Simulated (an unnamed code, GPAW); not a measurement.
## Geometry or basis: what sets the conductance of propane-1,3-diamine between two Cu chains

How well does propane-1,3-diamine between two Cu chains conduct once its atoms have relaxed, and how much do cheaper levels lose?

Calculated with GPAW 26.7.0 and the unnamed code; unnamed-code plane waves; relaxation of the junction with the lead ends held, in the first sound run; inputs show where later runs differ.

## 1. The starting structure

The cell holds 27 atoms: 12 Cu, 10 H, 2 N and 3 C. Its edges and angles: a = 9.909 Å, b = 9.000 Å, c = 33.625 Å, α = 90.0°, β = 90.0°, γ = 90.0°. Regions: left lead, 6 atoms (6 Cu); channel, 15 atoms (10 H, 2 N and 3 C); right lead, 6 atoms (6 Cu). Vacuum lies along a and b. The structure is stacked along c, and the current runs across the ab planes.

## 2. Relaxation

Transmission follows bond lengths closely, so the atoms between the held lead ends are relaxed first, from a slightly shaken start that lets symmetry break.

input.yaml reads:

```yaml
crystal:
  lattice:
    - [9.9086644763, 0.0, 0.0]
    - [0.0, 9.0, 0.0]
    - [0.0, 0.0, 33.6246939082]
  atoms:
    - { symbol: Cu, position: [0.5, 0.5, 0.0342010548] }
    - { symbol: Cu, position: [0.5, 0.5, 0.1026031645] }
    - { symbol: Cu, position: [0.5, 0.5, 0.1710052742] }
    - { symbol: Cu, position: [0.5, 0.5, 0.2394073838] }
    - { symbol: Cu, position: [0.5037980343, 0.5025896734, 0.3086703618] }
    - { symbol: Cu, position: [0.4967235391, 0.5028900579, 0.3760615699] }
    - { symbol: H, position: [0.3363098473, 0.4132703095, 0.4262177778] }
    - { symbol: H, position: [0.3330093686, 0.5888985418, 0.4255397401] }
    - { symbol: "N", position: [0.3932364476, 0.4995143101, 0.4269981754] }
    - { symbol: H, position: [0.5403712082, 0.4020190157, 0.4624222812] }
    - { symbol: H, position: [0.5474411984, 0.5937948719, 0.4619172176] }
    - { symbol: C, position: [0.4808395705, 0.5014427576, 0.4614260947] }
    - { symbol: H, position: [0.3291569309, 0.4051896468, 0.4979589426] }
    - { symbol: H, position: [0.328673777, 0.5930260756, 0.4998479018] }
    - { symbol: C, position: [0.3917481276, 0.5042446482, 0.5000509471] }
    - { symbol: C, position: [0.4838112534, 0.4965101359, 0.5378362055] }
    - { symbol: H, position: [0.5512234484, 0.5956708039, 0.5383994273] }
    - { symbol: H, position: [0.5483745235, 0.4017549841, 0.5366888315] }
    - { symbol: "N", position: [0.3996640176, 0.499098678, 0.5738942949] }
    - { symbol: H, position: [0.3392419979, 0.5955789356, 0.5726460617] }
    - { symbol: H, position: [0.3395029138, 0.4118714514, 0.5734598224] }
    - { symbol: Cu, position: [0.5018522959, 0.5004389767, 0.6243873367] }
    - { symbol: Cu, position: [0.5011868414, 0.4981245899, 0.6922858062] }
    - { symbol: Cu, position: [0.5, 0.5, 0.7605926162] }
    - { symbol: Cu, position: [0.5, 0.5, 0.8289947258] }
    - { symbol: Cu, position: [0.5, 0.5, 0.8973968355] }
    - { symbol: Cu, position: [0.5, 0.5, 0.9657989452] }
kpoints:
  mp_grid: { grid: [1, 1, 3] }
hamiltonian:
  xc: pbe
scf:
  occupations: { method: fermi_dirac, width: 0.1 }
relax:
  f_tol: 0.03
  max_steps: 80
  constraints: [{ sites: [0, 1, 2, 3, 23, 24, 25, 26] }]
```

Started as:

```sh
> dft run input.yaml --threads 4 --pin off --max-ram 8192MiB --backend cpu --events-out ev --progress --plain --runs-dir out
```

Numbers of over 12 decimals in the logs are rounded to 6 here.

The program printed:

```text
Engine: dft, x86_64-unknown-linux-gnu
Pseudopotentials: kind: paw
Pseudopotential: Cu, paw, valence charge 19, recommended cutoff 420 eV (normal), Cu.paw
Pseudopotential: H, paw, valence charge 1, recommended cutoff 420 eV (normal), H.paw
Pseudopotential: N, paw, valence charge 5, recommended cutoff 420 eV (normal), N.paw
Pseudopotential: C, paw, valence charge 4, recommended cutoff 420 eV (normal), C.paw
Functional definition: PBE
  parameter kappa = 0.804
  parameter beta = 0.066725
  exchange = pbe_x(kappa = kappa, mu = beta*pi^2/3)
  correlation = pbe_c(beta = beta)
Crystal: 27 atoms, lattice volume = 2998.582 Å³
Basis set: ecut = 420 eV, 58599 PW (Γ), exchange–correlation on 144×128×450 points (8 copies of the dense FFT grid, shifted against one another)
Bands: 157, of which v1, the nominal top of the filled ones, is band 130 counted from 1 (129 counted from 0)
Symmetry: 1 space group operations
Space group: P1 (ITA 1), of the structure as read, at distance tolerance 1.4e-4 Å
k-points: 2 of 3 (time reversal used)
Non-local potential: Cu, projectors of the file, l = 0: 3, l = 1: 2, l = 2: 3, l = 3: 1
Non-local potential: H, projectors of the file, l = 0: 2, l = 1: 1
Non-local potential: N, projectors of the file, l = 0: 2, l = 1: 2, l = 2: 1
Non-local potential: C, projectors of the file, l = 0: 2, l = 1: 2, l = 2: 1
PAW form: soft (Blöchl's): semilocal exchange-correlation on the pseudo side does not see the compensation charge
PAW one-centre angular grid: Cu, 590 points (default); XC on 64 Gauss nodes
PAW one-centre angular grid: H, 110 points (default); XC on 64 Gauss nodes
PAW one-centre angular grid: N, 110 points (default); XC on 64 Gauss nodes
PAW one-centre angular grid: C, 110 points (default); XC on 64 Gauss nodes
Initial density: superposition of atomic densities (neutral atoms: chi_scale 0, normalization atom), corrected by the library's trained network
Initial wavefunctions: pseudopotential atomic-orbital guess
Functional: x = pbe(κ = 0.804, μ = 0.219515), c = pbe(β = 0.066725)
SCF iter   1: F=—  HF=-81161.021471 eV  |F-HF|=—  |Δ(HF+E_count)|=         —  Δρ=4.04e-3  dr2=3.87e0  ethr=1.77e-3  ⟨swp⟩=9.0  Hψ=1404  notcnv=0  defer=8
preconditioner: auto → LDOS  [insulator: Δε(μ)=0.311 eV  Ē_g=6.206 eV  σ=0.100 eV  W_gap=0.62  n_scr=298 (ndim 8)  ℏωp=8.7 eV  f_vac=0.800  D(μ)=8.19/eV (n_scr^D=14)  ε∞_Penn≈3.0  β→1.0]
SCF iter   2: F=—  HF=-81160.708320 eV  |F-HF|=—  |Δ(HF+E_count)|=   3.13e-1  Δρ=1.03e-2  dr2=3.08e0  ethr=1.49e-3  ⟨swp⟩=4.0  Hψ=577  notcnv=0  defer=26
SCF iter   3: F=—  HF=-81160.567795 eV  |F-HF|=—  |Δ(HF+E_count)|=   1.41e-1  Δρ=5.55e-3  dr2=5.51e-1  ethr=1.18e-3  ⟨swp⟩=3.5  Hψ=555  notcnv=0  defer=18
SCF iter   4: F=—  HF=-81160.486671 eV  |F-HF|=—  |Δ(HF+E_count)|=   8.11e-2  Δρ=1.16e-3  dr2=2.90e-2  ethr=2.12e-4  ⟨swp⟩=2.0  Hψ=549  notcnv=0  defer=21
SCF iter   5: F=—  HF=-81160.493322 eV  |F-HF|=—  |Δ(HF+E_count)|=   6.65e-3  Δρ=7.93e-4  dr2=1.72e-2  ethr=1.12e-5  ⟨swp⟩=2.0  Hψ=519  notcnv=0  defer=21
SCF iter   6: F=—  HF=-81160.493715 eV  |F-HF|=—  |Δ(HF+E_count)|=   3.92e-4  Δρ=2.17e-4  dr2=1.91e-3  ethr=6.63e-6  ⟨swp⟩=1.5  Hψ=369  notcnv=0  defer=21
SCF iter   7: F=—  HF=-81160.494823 eV  |F-HF|=—  |Δ(HF+E_count)|=   1.11e-3  Δρ=1.06e-4  dr2=4.30e-4  ethr=7.36e-7  ⟨swp⟩=2.0  Hψ=373  notcnv=0  defer=21
SCF iter   8: F=—  HF=-81160.495320 eV  |F-HF|=—  |Δ(HF+E_count)|=   4.97e-4  Δρ=8.04e-5  dr2=1.86e-4  ethr=1.65e-7  ⟨swp⟩=2.0  Hψ=439  notcnv=0  defer=21
SCF iter   9: F=—  HF=-81160.495363 eV  |F-HF|=—  |Δ(HF+E_count)|=   4.28e-5  Δρ=4.18e-5  dr2=4.55e-5  ethr=7.15e-8  ⟨swp⟩=2.0  Hψ=421  notcnv=0  defer=21
SCF iter  10: F=-81160.495428 eV  HF=-81160.495389 eV  |F-HF|=3.88e-5  |Δ(HF+E_count)|=   2.66e-5  Δρ=2.20e-5  dr2=1.51e-5  ethr=8.65e-9  ⟨swp⟩=4.0  Hψ=982  notcnv=0
SCF 1 converged in 10 iterations: F = -81160.495428 eV  dr2 = 1.51e-5
  greatest PAW one-centre occupation: 1.000 electrons in one spin orbital (limit 2), on the Cu atom at site 2 (counted from 0), in its partial waves of l = 0
relax step   1: F+E_penalty+E_count = -81160.49542815 eV  Δ(F+E_penalty+E_count) = +0.000e0 eV  max|allowed force component| = 3.664e0 eV/Å  Δτ_max = 0.0000 Å  (10 SCF iters, dr2 threshold 2.25e-5 eV, accepted)
Initial density: handed on by an earlier stage of this run
Initial wavefunctions: those handed on with the density
iter 1 solved again at ethr=1.32e-4 eV; its pass at ethr=3.10e-3 eV (dr2=3.44e-1 eV) is discarded
SCF iter   1: F=—  HF=-81161.065670 eV  |F-HF|=—  |Δ(HF+E_count)|=         —  Δρ=5.20e-3  dr2=3.81e-1  ethr=1.32e-4  ⟨swp⟩=2.0  Hψ=1174  notcnv=0  defer=20
preconditioner: auto → LDOS  [metal: Δε(μ)=0.261 eV  Ē_g=5.492 eV  σ=0.100 eV  W_gap=0.49  n_scr=298 (ndim 8)  ℏωp=8.6 eV  f_vac=0.804  D(μ)=12.07/eV (n_scr^D=32)  β→1.0]
SCF iter   2: F=—  HF=-81161.058879 eV  |F-HF|=—  |Δ(HF+E_count)|=   6.79e-3  Δρ=3.05e-3  dr2=2.28e-1  ethr=1.32e-4  ⟨swp⟩=3.0  Hψ=584  notcnv=0  defer=20
SCF iter   3: F=—  HF=-81161.001205 eV  |F-HF|=—  |Δ(HF+E_count)|=   5.77e-2  Δρ=1.90e-3  dr2=7.09e-2  ethr=8.77e-5  ⟨swp⟩=3.5  Hψ=573  notcnv=0  defer=20
SCF iter   4: F=—  HF=-81160.988919 eV  |F-HF|=—  |Δ(HF+E_count)|=   1.23e-2  Δρ=5.12e-4  dr2=5.25e-3  ethr=2.73e-5  ⟨swp⟩=2.0  Hψ=604  notcnv=0  defer=21
SCF iter   5: F=—  HF=-81160.987982 eV  |F-HF|=—  |Δ(HF+E_count)|=   9.37e-4  Δρ=1.01e-4  dr2=2.35e-4  ethr=2.02e-6  ⟨swp⟩=2.0  Hψ=459  notcnv=0  defer=21
SCF iter   6: F=—  HF=-81160.988071 eV  |F-HF|=—  |Δ(HF+E_count)|=   8.90e-5  Δρ=7.26e-5  dr2=1.34e-4  ethr=9.04e-8  ⟨swp⟩=2.0  Hψ=499  notcnv=0  defer=21
SCF iter   7: F=-81160.988103 eV  HF=-81160.988085 eV  |F-HF|=1.78e-5  |Δ(HF+E_count)|=   1.36e-5  Δρ=2.02e-5  dr2=1.41e-5  ethr=3.85e-8  ⟨swp⟩=3.0  Hψ=995  notcnv=0
SCF 2 converged in 7 iterations: F = -81160.988103 eV  dr2 = 1.41e-5
relax step   2: F+E_penalty+E_count = -81160.98810251 eV  Δ(F+E_penalty+E_count) = -4.927e-1 eV  max|allowed force component| = 1.145e0 eV/Å  Δτ_max = 0.1001 Å  (7 SCF iters, dr2 threshold 1.00e-4 eV, accepted)
SCF iter   1: F=—  HF=-81161.295504 eV  |F-HF|=—  |Δ(HF+E_count)|=         —  Δρ=5.93e-3  dr2=7.11e-1  ethr=2.06e-3  ⟨swp⟩=4.0  Hψ=701  notcnv=0  defer=21
preconditioner: auto → LDOS  [metal: Δε(μ)=0.263 eV  Ē_g=5.473 eV  σ=0.100 eV  W_gap=0.49  n_scr=298 (ndim 8)  ℏωp=8.6 eV  f_vac=0.804  D(μ)=12.48/eV (n_scr^D=32)  β→1.0]
SCF iter   2: F=—  HF=-81161.243762 eV  |F-HF|=—  |Δ(HF+E_count)|=   5.17e-2  Δρ=4.70e-3  dr2=4.50e-1  ethr=2.73e-4  ⟨swp⟩=3.0  Hψ=650  notcnv=0  defer=21
[...]
relax step   7: F+E_penalty+E_count = -81161.51016199 eV  Δ(F+E_penalty+E_count) = -9.488e-3 eV  max|allowed force component| = 2.685e-1 eV/Å  Δτ_max = 0.1064 Å  (9 SCF iters, dr2 threshold 2.18e-6 eV, accepted)
relax step   8: F+E_penalty+E_count = -81161.51715458 eV  Δ(F+E_penalty+E_count) = -6.993e-3 eV  max|allowed force component| = 1.620e-2 eV/Å  Δτ_max = 0.0517 Å  (7 SCF iters, dr2 threshold 5.74e-6 eV, accepted)
relax step   9: F+E_penalty+E_count = -81161.51715684 eV  Δ(F+E_penalty+E_count) = -2.263e-6 eV  max|allowed force component| = 1.637e-2 eV/Å  Δτ_max = 0.0000 Å  (5 SCF iters, accepted)
relax step  10: F+E_penalty+E_count = -81161.52237543 eV  Δ(F+E_penalty+E_count) = -5.219e-3 eV  max|allowed force component| = 1.147e-1 eV/Å  Δτ_max = 0.0936 Å  (10 SCF iters, accepted)
relax step  11: F+E_penalty+E_count = -81161.53053210 eV  Δ(F+E_penalty+E_count) = -8.157e-3 eV  max|allowed force component| = 1.566e-1 eV/Å  Δτ_max = 0.1939 Å  (8 SCF iters, dr2 threshold 1.32e-5 eV, accepted)
relax step  12: F+E_penalty+E_count = -81161.53583743 eV  Δ(F+E_penalty+E_count) = -5.305e-3 eV  max|allowed force component| = 9.279e-2 eV/Å  Δτ_max = 0.1927 Å  (8 SCF iters, dr2 threshold 2.45e-5 eV, accepted)
relax step  13: F+E_penalty+E_count = -81161.53771713 eV  Δ(F+E_penalty+E_count) = -1.880e-3 eV  max|allowed force component| = 2.483e-2 eV/Å  Δτ_max = 0.1216 Å  (8 SCF iters, dr2 threshold 3.02e-6 eV, accepted)
relax step  14: F+E_penalty+E_count = -81161.53771799 eV  Δ(F+E_penalty+E_count) = -8.660e-7 eV  max|allowed force component| = 2.500e-2 eV/Å  Δτ_max = 0.0000 Å  (5 SCF iters, accepted)
relax step  15: F+E_penalty+E_count = -81161.53821976 eV  Δ(F+E_penalty+E_count) = -5.018e-4 eV  max|allowed force component| = 1.570e-2 eV/Å  Δτ_max = 0.0402 Å  (9 SCF iters, accepted)
SCF iter   1: F=—  HF=-81161.541289 eV  |F-HF|=—  |Δ(HF+E_count)|=         —  Δρ=8.89e-4  dr2=1.01e-2  ethr=5.30e-5  ⟨swp⟩=3.5  Hψ=623  notcnv=0  defer=19
preconditioner: auto → LDOS  [insulator: Δε(μ)=0.324 eV  Ē_g=5.464 eV  σ=0.100 eV  W_gap=0.61  n_scr=298 (ndim 8)  ℏωp=8.6 eV  f_vac=0.803  D(μ)=9.88/eV (n_scr^D=24)  ε∞_Penn≈3.5  β→1.0]
SCF iter   2: F=—  HF=-81161.539608 eV  |F-HF|=—  |Δ(HF+E_count)|=   1.68e-3  Δρ=2.96e-4  dr2=3.56e-3  ethr=3.87e-6  ⟨swp⟩=3.0  Hψ=610  notcnv=0  defer=19
SCF iter   3: F=—  HF=-81161.538629 eV  |F-HF|=—  |Δ(HF+E_count)|=   9.79e-4  Δρ=2.31e-4  dr2=1.05e-3  ethr=1.37e-6  ⟨swp⟩=3.0  Hψ=529  notcnv=0  defer=19
SCF iter   4: F=—  HF=-81161.538500 eV  |F-HF|=—  |Δ(HF+E_count)|=   1.29e-4  Δρ=1.43e-4  dr2=3.85e-4  ethr=4.06e-7  ⟨swp⟩=2.0  Hψ=557  notcnv=0  defer=19
SCF iter   5: F=—  HF=-81161.538457 eV  |F-HF|=—  |Δ(HF+E_count)|=   4.30e-5  Δρ=4.57e-5  dr2=3.95e-5  ethr=1.48e-7  ⟨swp⟩=2.0  Hψ=353  notcnv=0  defer=19
SCF iter   6: F=—  HF=-81161.538547 eV  |F-HF|=—  |Δ(HF+E_count)|=   9.00e-5  Δρ=1.22e-5  dr2=2.77e-6  ethr=1.52e-8  ⟨swp⟩=2.0  Hψ=519  notcnv=0  defer=19
SCF iter   7: F=—  HF=-81161.538547 eV  |F-HF|=—  |Δ(HF+E_count)|=   1.84e-7  Δρ=4.33e-6  dr2=3.41e-7  ethr=1.06e-9  ⟨swp⟩=2.0  Hψ=534  notcnv=0  defer=19
SCF iter   8: F=-81161.538547 eV  HF=-81161.538547 eV  |F-HF|=6.18e-8  |Δ(HF+E_count)|=   1.09e-7  Δρ=2.07e-6  dr2=9.28e-8  ethr=3.85e-11  ⟨swp⟩=4.0  Hψ=986  notcnv=0
SCF 16 converged in 8 iterations: F = -81161.538547 eV  dr2 = 9.28e-8
relax step  16: F+E_penalty+E_count = -81161.53854735 eV  Δ(F+E_penalty+E_count) = -3.276e-4 eV  max|allowed force component| = 2.152e-2 eV/Å  Δτ_max = 0.0359 Å  (8 SCF iters, accepted)
SCF converged after 8 iterations
Free energy (F): -81161.538547 eV
Harris-Foulkes:  -81161.538547 eV  (|F-HF|=6.18e-8)
Internal energy: -81161.161542 eV  (E = F + TS)
E sigma→0 (E₀):  -81161.350045 eV
Entropy (-TS):   -0.377005 eV (-13.963 meV/atom)
Fermi energy:    -2.942239 eV
--- Per-component energies (eV) ---
  E_band       = -8846.828344
  E_kinetic    = 4274.427488
  E_local      = -128706.788008  (includes V_loc(G=0)·N_el)
  E_nonlocal   = 4987.163130
  E_hartree    = 59034.408758
  E_xc         = -1386.038017
  E_vxc        = -1773.863900  (∫ρ·V_xc dr)
  E_paw        = -20625.450172  (= ΣΔE_a)
  E_vpaw       = -5696.616273  (= ΣTr[D̂ρ^β])
  E_aug_tail   = -0.010047  (compensation charges beyond the density's cutoff)
  E_ewald      = 1261.125326
  E_smearing   = -0.377005  (= −TS)
  E_closure    = 0.000000  (closes the sum)
  Σ components = -81161.538547   (vs F -81161.538547, Δ=0.00e0)
--- Forces (eV/Å), atoms counted from 1 ---
  atom   1  Cu    -0.00720169     0.00060181     0.06124042
  atom   2  Cu     0.00852604     0.00047250    -0.08887511
  atom   3  Cu     0.06947393     0.00287234     0.16464584
  atom   4  Cu    -0.07004858    -0.00409184     0.25822721
  atom   5  Cu     0.00004812    -0.00294095     0.00219470
  atom   6  Cu     0.00144884     0.00024162    -0.00474354
  atom   7  H      0.00190402     0.00360177    -0.00186942
  atom   8  H      0.00098460    -0.00290403    -0.00350999
  atom   9  N     -0.00543264    -0.00115885     0.00897563
  atom  10  H     -0.00392865    -0.00081727     0.00113172
  atom  11  H     -0.00295269    -0.00213977     0.00023300
  atom  12  C      0.01611608     0.00348998    -0.00298021
  atom  13  H      0.00142310     0.00073248     0.00049506
  atom  14  H      0.00126224    -0.00050237    -0.00055572
  atom  15  C     -0.02152212    -0.00076596     0.00071803
  atom  16  C      0.01521169    -0.00528352     0.00004680
  atom  17  H     -0.00333324     0.00173161    -0.00005185
  atom  18  H     -0.00178370     0.00143961    -0.00072209
  atom  19  N     -0.00277877     0.00456776    -0.00661522
  atom  20  H     -0.00096620    -0.00064774     0.00310565
  atom  21  H     -0.00011952     0.00248438     0.00165954
  atom  22  Cu     0.00354300    -0.00132828     0.00489442
  atom  23  Cu    -0.00125527     0.00387502    -0.00050214
  atom  24  Cu    -0.06634706     0.01771715    -0.25993380
  atom  25  Cu     0.06660183    -0.02049663    -0.16482863
  atom  26  Cu     0.00827038    -0.00190206     0.08885950
  atom  27  Cu    -0.00712205     0.00114199    -0.06123555
  max |Σ_I F_I| component: 2.17e-5 eV/Å
--- Relaxed structure (16 steps of the walk, 16 accepted, 0 SCFs on fresh bases) ---
  F+E_penalty+E_count = -81161.53854735 eV   max|allowed force component| = 2.152e-2 eV/Å
  atoms:
    - { symbol: Cu, position: [0.5, 0.5, 0.0342010548] }
    - { symbol: Cu, position: [0.5, 0.5, 0.1026031645] }
    - { symbol: Cu, position: [0.5, 0.5, 0.1710052742] }
    - { symbol: Cu, position: [0.5, 0.5, 0.2394073838] }
    - { symbol: Cu, position: [0.604773, 0.505326, 0.303032] }
    - { symbol: Cu, position: [0.529369, 0.501281, 0.367891] }
    - { symbol: H, position: [0.387079, 0.414124, 0.424166] }
    - { symbol: H, position: [0.395264, 0.595231, 0.424986] }
    - { symbol: N, position: [0.453869, 0.501256, 0.424388] }
    - { symbol: H, position: [0.597463, 0.392755, 0.459948] }
    - { symbol: H, position: [0.607111, 0.588365, 0.460656] }
    - { symbol: C, position: [0.536361, 0.494437, 0.461477] }
    - { symbol: H, position: [0.380250, 0.404060, 0.499508] }
    - { symbol: H, position: [0.390919, 0.600018, 0.500358] }
    - { symbol: C, position: [0.452198, 0.497642, 0.499959] }
    - { symbol: C, position: [0.535753, 0.489765, 0.538510] }
    - { symbol: H, position: [0.607337, 0.582768, 0.540105] }
    - { symbol: H, position: [0.595903, 0.387282, 0.539364] }
    - { symbol: N, position: [0.452765, 0.493647, 0.575529] }
    - { symbol: H, position: [0.395724, 0.588797, 0.575698] }
    - { symbol: H, position: [0.384574, 0.407880, 0.574892] }
    - { symbol: Cu, position: [0.527108, 0.483466, 0.632096] }
    - { symbol: Cu, position: [0.600294, 0.464946, 0.696998] }
    - { symbol: Cu, position: [0.5, 0.5, 0.7605926162] }
    - { symbol: Cu, position: [0.5, 0.5, 0.8289947258] }
    - { symbol: Cu, position: [0.5, 0.5, 0.8973968355] }
    - { symbol: Cu, position: [0.5, 0.5, 0.9657989452] }
```

Wall time 5.2 min (4 threads of AMD EPYC 7R13 (Zen 3), shared host); peak memory 4 GiB.

Step by step:

```csv
step,energy less that of the first step (eV),largest force component (eV/Å)
1,0.0000,3.6644
2,-0.4927,1.1453
3,-0.6706,0.3577
4,-0.8090,0.7875
5,-0.9391,0.5863
6,-1.0052,0.1654
7,-1.0147,0.2685
8,-1.0217,0.0162
9,-1.0217,0.0164
10,-1.0269,0.1147
11,-1.0351,0.1566
12,-1.0404,0.0928
13,-1.0423,0.0248
14,-1.0423,0.0250
15,-1.0428,0.0157
16,-1.0431,0.0215
```

The atoms that moved most (Å):

| atom | dx | dy | dz | length |
| --- | --- | --- | --- | --- |
| Cu23 | 0.982 | -0.299 | 0.158 | 1.039 |
| Cu5 | 1.001 | 0.025 | -0.190 | 1.019 |
| H14 | 0.617 | 0.063 | 0.017 | 0.620 |
| H8 | 0.617 | 0.057 | -0.019 | 0.620 |
| N9 | 0.601 | 0.016 | -0.088 | 0.607 |
| C15 | 0.599 | -0.059 | -0.003 | 0.602 |
| H11 | 0.591 | -0.049 | -0.042 | 0.595 |
| H10 | 0.566 | -0.083 | -0.083 | 0.578 |

Numbers from this step:

```
free energy         : -81161.5385 eV
smearing term TS    : 0.3770 eV
symmetry operations : 1
```

The relaxation lowered the energy of the cell by 1.04 eV.

[end of part 1 of 4]

[Logs are printed without paths, hosts, clocks, repeated set-up lines and the standing remarks that a program may print on its own settings, such as how far it seeks lower states.]

[Hosts, paths, dates, database ids (printed as entryN), source tags and the programs' standing remarks are cut or masked in the printed files.]
